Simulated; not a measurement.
## KBiO3 (model cell, started as cubic perovskite with Bi in the octahedra), mode at q = (0.25, -0.5, -0.5) of 137.8i cm⁻¹, pattern of space group no. 140: energy from the parent against largest atomic shift, fitted and tested on a withheld row

System: KBiO3 (model cell, started as cubic perovskite with Bi in the octahedra), mode at q = (0.25, -0.5, -0.5) of 137.8i cm⁻¹, pattern of space group no. 140, 4 K, 4 Bi and 12 O in the cell. Cell as run: a = 5.944, b = 5.944, c = 9.398 Å, angles 71.6, 71.6, 90.0°, 20 atoms. From the study “KBiO3 (model cell, started as cubic perovskite with Bi in the octahedra): following an unstable mode”.

Method: DFT PBEsol, scalar-relativistic, plane waves, PAW; PAW set soft_1. Settings shared by all rows: cutoff 420 eV, Methfessel-Paxton occupations, smearing width 0.2 eV. Of the 4 patterns followed to their end from this parent, this one ends 3.26 meV/atom above the lowest, R-3c. Another end point lies within 1 meV/atom; how such a difference moves with mesh and cutoff was not tested. Each path keeps the symmetry of its pattern, so a lower phase may lie along a pattern not tried. Spin-orbit coupling is left out, which can matter for the heavy elements here. A phonon run warned that its eigensolver left some bands unconverged in a pass. The starting cell was built on a prototype and not taken from a measurement, so the phase need not exist.

Results; the value marked ? is withheld:

| largest atomic shift (Å) | energy from the parent (meV/atom) |
| --- | --- |
| 0 | 0.00 |
| 0.04 | -0.25 |
| 0.08 | -0.99 |
| 0.14 | ? |
| 0.22 | -5.89 |
| 0.32 | -8.18 |
| 0.45 | -2.73 |
| 0.6 | 25.46 |

Choose a law, fit it, and give the withheld energy from the parent (largest atomic shift = 0.14 Å).

**Law.** Measured from the parent, where it is zero, the energy is expanded in even powers of the amplitude, as for a mode whose two signs are alike. In symbols, E = c2 u² + c4 u⁴ + c6 u⁶, with energy from the parent in meV/atom.

**Fit.** Least squares on 6 rows gives c2 = -159.493, c4 = 826.607 and c6 = -519.809.

| largest atomic shift (Å) | computed | fit | computed − fit |
| --- | --- | --- | --- |
| 0.04 | -0.25 | -0.253 | 0.003 |
| 0.08 | -0.99 | -0.987 | -0.003 |
| 0.22 | -5.89 | -5.842 | -0.048 |
| 0.32 | -8.18 | -8.223 | 0.043 |
| 0.45 | -2.73 | -2.718 | -0.012 |
| 0.6 | 25.46 | 25.459 | 0.001 |

The quadratic term is negative, so the parent is unstable along this mode; the fit's minimum lies at u = 0.328 Å, 8.24 meV/atom down.

**Prediction.** At largest atomic shift = 0.14 Å the law predicts -2.812 meV/atom. The computed value is -2.85 meV/atom, 0.038 below the prediction. The row lies between fitted rows, so this is an interpolation. The miss is 1.4 times the rms residual of the fit, 0.027.

Measured cost of this study's runs, whether or not they are used above (PBEsol, KBiO3, cutoff 420 eV), all on 4 threads of Arm Neoverse V2, shared host:

| run | atoms | k-mesh | q-mesh | runs | wall time |
| --- | --- | --- | --- | --- | --- |
| SCF | 5 | 4×4×4 | – | 1 | 0.59 s |
| cell relaxation | 5 | 8×8×8 | – | 2 | 2.4 to 6.3 s each |
| DFPT phonons | 5 | 8×8×8 | – | 1 | 27 s |
| DFPT phonons | 5 | 8×8×8 | 4×4×4 | 1 | 10 min |
| SCF | 10 | 8×8×8 | – | 25 | 3.4 to 22 s each |
| cell relaxation | 10 | 8×8×8 | – | 5 | 14 to 82 s each |
| DFPT phonons | 10 | 8×8×8 | – | 2 | 7.9 to 13 min each |
| cell relaxation | 10 | 6×6×6 | – | 1 | 8.9 s |
| DFPT phonons | 10 | 6×6×6 | – | 1 | 2.8 min |
| SCF | 20 | 6×6×6 | – | 8 | 17 to 20 s each |

[Hosts, paths, dates, database ids (printed as entryN), source tags and the programs' standing remarks are cut or masked in the printed files.]
